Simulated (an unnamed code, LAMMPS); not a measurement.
# Glassy 57SiO2-27Al2O3-16BaO (mol %) (149 atoms): cost and accuracy of settings, part 2 of 3

One fixed geometry of glassy 57SiO2-27Al2O3-16BaO (mol %) (149 atoms) is solved on a ladder of settings. A setting counts as converged where the r.m.s. difference of forces stays under 1 % of the r.m.s. force.

unnamed code; Kohn-Sham DFT, PBE, PAW (set soft_2), plane waves.

The cell: 25 Si, 24 Al, 7 Ba and 93 O. The quench rate of 25 K/ps far exceeds what a furnace or splat quench reaches. The network of bonds at the start is that of the classical potential that made the cell. The Brillouin zone is sampled at Γ only, in a cell whose shortest periodic width is 13 Å. Spin–orbit coupling is left out.

So far. Step 4 (Functional LDA): Forces differ from the reference by 150 meV/Å r.m.s., 13 % of their size; the pressure by -6.5 GPa and the gap by -0.043 eV. Step 5 (Dispersion D3(BJ)+ATM): Forces differ from the reference by 12 meV/Å r.m.s., 1.0 % of their size; the pressure by -1.5 GPa.

## (6) Functional RPBE

This functional strengthens the gradient correction of exchange, which tends to weaken binding against PBE.

This step: Kohn-Sham DFT, RPBE, PAW (set soft_2), plane waves (unnamed code).

Input file input.yaml:

```yaml
crystal:
  lattice:
    - [12.9793, 0.0, 0.0]
    - [0.0, 12.9793, 0.0]
    - [0.0, 0.0, 12.9793]
  atoms:
    [... the 149 atom lines of step 3 ...]
kpoints:
  mp_grid: { grid: [1, 1, 1] }
hamiltonian:
  xc: rpbe
scf:
  occupations: { method: fixed }
output:
  forces: true
  stress: true
  populations: intrinsic
  dos:
    method: { smearing: { sigma: 0.1 } }
    de: 0.1
    projected: { site_lists: { Al: [Al], Ba: [Ba], O: [O], Si: [Si] } }
  eigenvalues: true
```

The run is started by

```sh
> dft run input.yaml --threads 4 --pin off --max-ram 8192MiB --backend cpu --events-out ev --progress --plain --runs-dir out
```

Numbers of over 12 decimals in the logs are rounded to 6 here.

The program printed:

```text
[...]
Crystal: 149 atoms, lattice volume = 2186.522 Å³
Basis set: ecut = 420 eV, 42931 PW (Γ), exchange–correlation on 180×180×180 points (8 copies of the dense FFT grid, shifted against one another)
Bands: 549, of which v1, the nominal top of the filled ones, is band 400 counted from 1 (399 counted from 0)
Symmetry: 1 space group operations
[...]
k-points: 1
[...]
SCF iter   1: F=—  HF=-123767.539289 eV  |F-HF|=—  |Δ(HF+E_count)|=         —  Δρ=4.12e-3  dr2=4.40e-1  ethr=1.77e-3  ⟨swp⟩=5.0  Hψ=2115  notcnv=0  defer=147
[...]
SCF iter   9: F=—  HF=-123767.497953 eV  |F-HF|=—  |Δ(HF+E_count)|=   5.93e-7  Δρ=4.13e-6  dr2=3.13e-7  ethr=1.32e-10  ⟨swp⟩=3.0  Hψ=800  notcnv=0  defer=147
SCF iter  10: F=-123767.497952 eV  HF=-123767.497952 eV  |F-HF|=1.95e-8  |Δ(HF+E_count)|=   3.91e-8  Δρ=1.22e-6  dr2=2.92e-8  ethr=1.25e-11  ⟨swp⟩=21.0  Hψ=4494  notcnv=0
SCF 1 converged in 10 iterations: F = -123767.497952 eV  dr2 = 2.92e-8
[...]
SCF converged after 10 iterations
Free energy (F): -123767.497952 eV
[...]
Internal energy: -123767.497952 eV  (E = F + TS)
E sigma→0 (E₀):  -123767.497952 eV
Fermi energy:    4.414663 eV
[...]
Σ components = -123767.497952   (vs F -123767.497952, Δ=0.00e0)
--- Forces (eV/Å), atoms counted from 1 ---
  atom   1  Si     1.46878187     2.08857000    -2.52793196
  atom   2  Si     1.53508030     0.80846031    -2.17951815
  atom   3  Si     3.81608745     2.37929382    -2.19135448
  atom   4  Si    -0.03108131    -0.25245156    -0.55747558
[...]
atom 149  O     -1.60837733    -0.03170737     0.21934846
  max |Σ_I F_I| component: 2.01e-4 eV/Å
--- Stress (GPa, compression-positive) ---
        4.920409       0.712369      -1.081074
        0.712378       7.336483      -0.159588
       -1.081066      -0.159586       5.957617
  P = ⅓ Tr σ = 6.0715 GPa (60.715 kbar)
--- Band table (eV) ---
[...]
--- intrinsic populations: 149 sites ---
  site symbol       q [e]
     0     Si      2.2561
     1     Si      2.2893
     2     Si      2.2382
[...]
148      O      6.9866
  spilling = -0.000000 (of n_electrons = 800.000000)
```

Elapsed: 52 s, on 4 threads of Arm Neoverse V2, shared host; peak memory 3.3 GiB.

Forces differ from the reference by 60 meV/Å r.m.s., 5.2 % of their size; the pressure by +3.0 GPa and the gap by -0.063 eV.

## (7) Functional BLYP

BLYP pairs Becke exchange with LYP correlation, a common choice for molecules and liquids; it tends to underbind solids.

This step: Kohn-Sham DFT, BLYP, PAW (set soft_2), plane waves (unnamed code).

input.yaml, as its differences from that of step 6:

```diff
@@ -10,3 +10,3 @@
 hamiltonian:
-  xc: rpbe
+  xc: blyp
 scf:
@@ -18,3 +18,3 @@
   dos:
-    method: { smearing: { sigma: 0.1 } }
+    method: { smearing: { sigma: 0.08 } }
     de: 0.1
```

The program printed:

```text
[...]
Crystal: 149 atoms, lattice volume = 2186.522 Å³
Basis set: ecut = 420 eV, 42931 PW (Γ), exchange–correlation on 180×180×180 points (8 copies of the dense FFT grid, shifted against one another)
Bands: 549, of which v1, the nominal top of the filled ones, is band 400 counted from 1 (399 counted from 0)
Symmetry: 1 space group operations
[...]
k-points: 1
[...]
SCF iter   1: F=—  HF=-123889.715732 eV  |F-HF|=—  |Δ(HF+E_count)|=         —  Δρ=1.45e-2  dr2=3.02e0  ethr=1.77e-3  ⟨swp⟩=5.0  Hψ=2105  notcnv=0  defer=147
[...]
SCF iter  10: F=—  HF=-123888.856801 eV  |F-HF|=—  |Δ(HF+E_count)|=   1.85e-7  Δρ=1.91e-6  dr2=1.20e-7  ethr=1.41e-10  ⟨swp⟩=2.0  Hψ=726  notcnv=0  defer=146
SCF iter  11: F=-123888.856801 eV  HF=-123888.856801 eV  |F-HF|=8.56e-9  |Δ(HF+E_count)|=   5.97e-8  Δρ=1.36e-6  dr2=4.28e-8  ethr=1.25e-11  ⟨swp⟩=22.0  Hψ=4823  notcnv=0
SCF 1 converged in 11 iterations: F = -123888.856801 eV  dr2 = 4.28e-8
[...]
SCF converged after 11 iterations
Free energy (F): -123888.856801 eV
[...]
Internal energy: -123888.856801 eV  (E = F + TS)
E sigma→0 (E₀):  -123888.856801 eV
Fermi energy:    4.513296 eV
[...]
Σ components = -123888.856801   (vs F -123888.856801, Δ=0.00e0)
--- Forces (eV/Å), atoms counted from 1 ---
  atom   1  Si     1.44248717     2.00886905    -2.45815273
  atom   2  Si     1.46851562     0.81166865    -2.19254758
  atom   3  Si     3.62987887     2.38353631    -2.12053857
  atom   4  Si     0.02426630    -0.22022233    -0.57632780
[...]
atom 149  O     -1.55079494    -0.04100705     0.20370909
  max |Σ_I F_I| component: 2.19e-4 eV/Å
--- Stress (GPa, compression-positive) ---
        3.477082       0.668131      -1.119989
        0.668116       5.975475      -0.146325
       -1.120003      -0.146328       4.489894
  P = ⅓ Tr σ = 4.6475 GPa (46.475 kbar)
--- Band table (eV) ---
[...]
--- intrinsic populations: 149 sites ---
  site symbol       q [e]
     0     Si      2.2519
     1     Si      2.2824
     2     Si      2.2317
[...]
148      O      6.9868
  spilling = 0.000000 (of n_electrons = 800.000000)
```

Run time: 54 s. Hardware: 4 threads; peak memory 3.3 GiB; 3.5 min of CPU time.

Forces differ from the reference by 39 meV/Å r.m.s., 3.3 % of their size; the pressure by +1.5 GPa and the gap by +0.018 eV.

## (8) Other settings

Changed here: scf.occupations.method = "methfessel_paxton" and scf.occupations.width = 0.15.

This step: Kohn-Sham DFT, PBE, PAW (set soft_2), plane waves (unnamed code).

input.yaml, the sections that differ from step 7:

```yaml
hamiltonian:
  xc: pbe
scf:
  occupations: { method: methfessel_paxton, width: 0.15 }
output:
  forces: true
  stress: true
  populations: true
  dos:
    method: { smearing: { sigma: 0.08 } }
    de: 0.1
    projected: { site_lists: { Al: [Al], Ba: [Ba], O: [O], Si: [Si] } }
  eigenvalues: true
# crystal, kpoints: as in step 7
```

The program printed:

```text
[...]
Crystal: 149 atoms, lattice volume = 2186.522 Å³
Basis set: ecut = 420 eV, 42931 PW (Γ), exchange–correlation on 180×180×180 points (8 copies of the dense FFT grid, shifted against one another)
Bands: 549, of which v1, the nominal top of the filled ones, is band 400 counted from 1 (399 counted from 0)
Symmetry: 1 space group operations
[...]
k-points: 1
[...]
SCF iter   1: F=—  HF=-123390.587733 eV  |F-HF|=—  |Δ(HF+E_count)|=         —  Δρ=2.05e-3  dr2=1.36e-1  ethr=1.77e-3  ⟨swp⟩=9.0  Hψ=3010  notcnv=0  defer=66
[...]
SCF iter   9: F=—  HF=-123390.605330 eV  |F-HF|=—  |Δ(HF+E_count)|=   5.50e-7  S|Δr|=    0.00e0  Δρ=2.28e-6  dr2=1.48e-7  ethr=3.64e-10  ⟨swp⟩=3.0  Hψ=727  notcnv=0  defer=72
SCF iter  10: F=-123390.605330 eV  HF=-123390.605330 eV  |F-HF|=2.96e-8  |Δ(HF+E_count)|=   7.81e-9  S|Δr|=    0.00e0  Δρ=1.37e-6  dr2=4.46e-8  ethr=1.25e-11  ⟨swp⟩=17.0  Hψ=3387  notcnv=0
SCF 1 converged in 10 iterations: F = -123390.605330 eV  dr2 = 4.46e-8
[...]
SCF converged after 10 iterations
Stability not checked: this state was not tested for a lower state beside it, because cold or Methfessel-Paxton smearing, or corrected tetrahedra, fill the levels in a way that the test cannot read (fill_not_monotonic; see scf.lower_state_search)
Free energy (F): -123390.605330 eV
[...]
Internal energy: -123390.605330 eV  (E = F + TS)
E sigma→0 (E₀):  -123390.605330 eV
Fermi energy:    5.531229 eV
Step filling:    the computed levels leave a gap of 2.6063 eV = 17.4 smearing widths at the electron count; against every level under it full and every level over it empty, smearing changes F+E_penalty+E_count by +1.39e-31 meV and its σ→0 estimate by -5.14e-30 meV
[...]
Σ components = -123390.605330   (vs F -123390.605330, Δ=0.00e0)
--- Forces (eV/Å), atoms counted from 1 ---
  atom   1  Si     1.43769831     2.06540640    -2.50827766
  atom   2  Si     1.51416263     0.79989392    -2.14882983
  atom   3  Si     3.74644427     2.35679021    -2.16102253
  atom   4  Si     0.00827634    -0.23786595    -0.56013961
[...]
atom 149  O     -1.53421451    -0.03298677     0.23573614
  max |Σ_I F_I| component: 2.00e-4 eV/Å
--- Stress (GPa, compression-positive) ---
        1.985592       0.672755      -1.099962
        0.672761       4.389842      -0.138850
       -1.099956      -0.138849       2.982972
  P = ⅓ Tr σ = 3.1195 GPa (31.195 kbar)
--- Band table (eV) ---
[...]
--- Löwdin populations: 149 sites ---
  site symbol       q [e]
     0     Si      2.2554
     1     Si      2.2898
     2     Si      2.2396
[...]
148      O      6.8724
  spilling = 0.011832 (of n_electrons = 800.000000)
```

The job ended after 51 s (4 threads; peak memory 3.3 GiB).

Forces differ from the reference by 0.004 meV/Å r.m.s., 3.0e-4 % of their size, well within a tolerance of 1 %.

## (9) All settings compared

Differences are against the plane-wave reference (Kohn-Sham DFT, PBE, PAW (set soft_2), plane waves), whose r.m.s. force component is 1.17 eV/Å. Energies are set beside the reference only for runs with its functional, potentials and electron count. Times are for 4 threads of Arm Neoverse V2, shared host. The reference's time includes grids, which some other runs skip.

```
                                                                          run  Δ force, r.m.s. (meV/Å)  share of r.m.s. force (%)  Δ energy (meV/atom)  Δ pressure (GPa)  Δ gap (eV)  cycles  time  host memory (GiB)
                                                                    reference                        -                          -                    -                 -           -      10  54 s                3.3
                                                               functional LDA                      150                       12.8                    -             -6.46     -0.0427      11  52 s                3.1
                                                        dispersion D3(BJ)+ATM                     11.7                       1.01                    -             -1.54           0      10  52 s                3.3
                                                              functional RPBE                     60.3                       5.17                    -              2.95     -0.0626      10  52 s                3.3
                                                              functional BLYP                     38.9                       3.34                    -              1.53      0.0175      11  54 s                3.3
scf.occupations.method = "methfessel_paxton" and scf.occupations.width = 0.15                    0.004                     3.0e-4                    0                 0           0      10  51 s                3.3
```

## (10) The reference in detail

The comparisons rest on this run, so its electronic structure is set out here.

Neighbours are counted within 2.16 Å (O-Si), 2.49 Å (O-Al), 3.29 Å (O-Ba).

Length of the force by element and coordination:

```
element  coordination  atoms  mean length of the force (eV/Å)  spread  least   most
     Al           all     24                             1.63   0.619  0.696   2.84
     Al             4     21                             1.71   0.607  0.813   2.84
     Al             5      2                             1.24   0.286  0.958   1.53
     Al             6      1                            0.696       0  0.696  0.696
     Ba           all      7                            0.761   0.315  0.451   1.18
     Ba             4      3                            0.673   0.269  0.451   1.05
     Ba             5      1                            0.489       0  0.489  0.489
     Ba             6      2                             1.16  0.0264   1.13   1.18
     Ba             7      1                            0.503       0  0.503  0.503
      O           all     93                             1.70   0.788  0.515   4.04
      O             2     47                             1.62   0.703  0.651   3.86
      O             3     42                             1.74   0.830  0.515   4.04
      O             4      4                             2.32   0.956   1.34   3.64
     Si           all     25                             2.65    1.04  0.609   4.93
```

Intrinsic-atomic-orbital charges by element and coordination:

```
element  coordination  atoms  mean charge (e)  spread  least    most
     Al           all     24             1.32  0.0467   1.24    1.40
     Al             4     21             1.32  0.0489   1.24    1.40
     Al             5      2             1.34  0.0041   1.33    1.34
     Al             6      1             1.28       0   1.28    1.28
     Ba           all      7             1.90  0.0219   1.86    1.93
     Ba             4      3             1.91   0.016   1.89    1.93
     Ba             5      1             1.92       0   1.92    1.92
     Ba             6      2             1.88   0.023   1.86    1.90
     Ba             7      1             1.92       0   1.92    1.92
      O           all     93           -0.947  0.0737  -1.20  -0.852
      O             2     47           -0.922  0.0491  -1.17  -0.869
      O             3     42           -0.969  0.0853  -1.20  -0.852
      O             4      4            -1.00  0.0771  -1.08  -0.875
     Si           all     25             1.72   0.042   1.60    1.77
```

States in the cell by windows of 1 eV, zero at the Fermi level; the larger projections on atomic orbitals stand beside the total:

```
from (eV)  to (eV)  total    O p  Ba p
      -14      -13    7.2    0.1   7.1
      -13      -12   20.4    0.3  19.7
      -12      -11   14.4    0.4  13.7
      -11      -10    6.6    4.4   0.0
      -10       -9   13.1    8.9   0.0
       -9       -8   13.1    9.2   0.0
       -8       -7   32.2   24.0   0.0
       -7       -6   50.0   38.5   0.1
       -6       -5   51.4   41.0   0.1
       -5       -4   78.1   66.4   0.1
       -4       -3   91.8   82.3   0.2
       -3       -2  113.5  105.9   0.2
       -2       -1   81.5   77.5   0.1
       -1        0   25.5   24.4   0.0
        0        1    1.2    1.1   0.0
        1        2    0.0    0.0   0.0
        2        3    2.0    0.1   0.0
        3        4   11.2    0.4   0.0
        4        5   35.9    2.1   0.0
```

With fixed occupations the program's Fermi level is the highest filled level; weight inside the gap is the broadening of levels at its edges.

Between -26 and -14 eV lie 186 more states.

The levels nearest the highest filled one (over half full), pooled over k-points and spins:

```
level less the highest filled one (eV)  occupation
                                -0.641           2
                                -0.538           2
                                -0.493           2
                                -0.453           2
                                -0.159           2
                                     0           2
                                  2.61           0
                                  3.13           0
                                  3.44           0
                                  3.61           0
                                  3.82           0
                                  3.91           0
```

Valence density in the bc plane at fractional x = 0.432, with atoms of Si and Al and Ba and O within 0.2 Å of it. It is the smooth field of the valence electrons, not physical close to the nuclei.

Ten steps, logarithmic in the rise over the least value, from '0' (0.0 e/Å³) to '9' (6.2 e/Å³), each cell a mean:
```
0125899742246765210000000000000000000
2224676521358996311000000000000000012
4432233211247886322222100000000000134
5431112210123443224554210000000001235
3322233311011222124554210000000000123
1112334321113455333332100000000000001
0001223211125898632110000000000000000
0011111111136999631000000000000000000
2333211112235676421000011100001111011
4665321123432343221000123221123443223
5776321123443345653211233322257986434
4554210112333468986311123221258997533
4321000001111368986421111111236765444
7531000000000135664332210000012222357
9742000000001223333555421000000012479
7642000000012455434677532122211001367
4321100000013566533456433456553101234
2222221100012444321122224665665311223
4322332100112222100000024665565312345
5322222111345431000000012566654213566
4211111112578752100000001233321112455
2111111112578753211100000000000001122
0012344322345543222100000000000000000
0124788632234443211000000000000000000
```
Columns run along b (13.0 Å), rows up along c (13.0 Å). Atoms in or near the plane, at fractional coordinates: Si at (0.34, 0.58), Al at (0.11, 0.85), Ba at (0.74, 0.24), O at (0.39, 0.69), O at (0.44, 0.49), O at (0.85, 0.52), O at (0.15, 0.98), O at (0.36, 0.92).

Electrostatic potential energy in the bc plane at fractional x = 0.432, with atoms of Si and Al and Ba and O within 0.2 Å of it. With pseudopotentials it is smooth inside the atoms' cores, unlike the true potential.

Values in eV, 13 rows by 16 columns, each cell a mean:
```
  9   0 -24   3   8 -17  -9   8  10  10   9   9   9   9   9  10
  1  -7  -7   5   9  -8 -12  -4   6  10  10   9   9   9   9   8
  5  -6  -4   7  10   6  -8  -8   1   9  10   9   8   8   9   9
  9   8   9  10  10  -3 -23   2   8   9   8   8   8   8   9   9
  9   9   8   8   2 -18 -16   8   9   6   4   5   8  10  10   9
 -8   0  10   9  -9 -34 -15   5   8   3  -2   1   8  -9  -2 -11
-11   8  11  11   8   2 -17 -27   5   5   2   4   7 -18 -11 -30
-11  10  10  10  11  10   4 -20 -16   5   7   7   8  10   9 -12
 -7   8   9  10  10   9  -1 -11 -13  -4   6  -2  -2   5   8  -4
-10   3   9   9   9   8   5   9   8   8  -4 -31 -32  -5   5  -3
  2   7   9   9   8   2   8  10  10   8  -1 -23 -24  -1   7  -4
  9   7   6   8   1 -25   0   9  10   9   7   3   3   6   9   9
 10   6  -9   6   3 -20 -12   7  11  10   9   8   8   8   9  10
```
Columns run along b (13.0 Å; values clipped at the 3rd and 97th percentile), rows up along c (13.0 Å). Atoms in or near the plane, at fractional coordinates: Si at (0.34, 0.58), Al at (0.11, 0.85), Ba at (0.74, 0.24), O at (0.39, 0.69), O at (0.44, 0.49), O at (0.85, 0.52), O at (0.15, 0.98), O at (0.36, 0.92).

Mean intrinsic-atomic-orbital charges: Al +1.32, Ba +1.90, O -0.95, Si +1.72 e.

[end of part 2 of 3]

[Logs are printed without paths, hosts, clocks, repeated set-up lines and the standing remarks that a program may print on its own settings, such as how far it seeks lower states.]

[Hosts, paths, dates, database ids (printed as entryN), source tags and the programs' standing remarks are cut or masked in the printed files.]
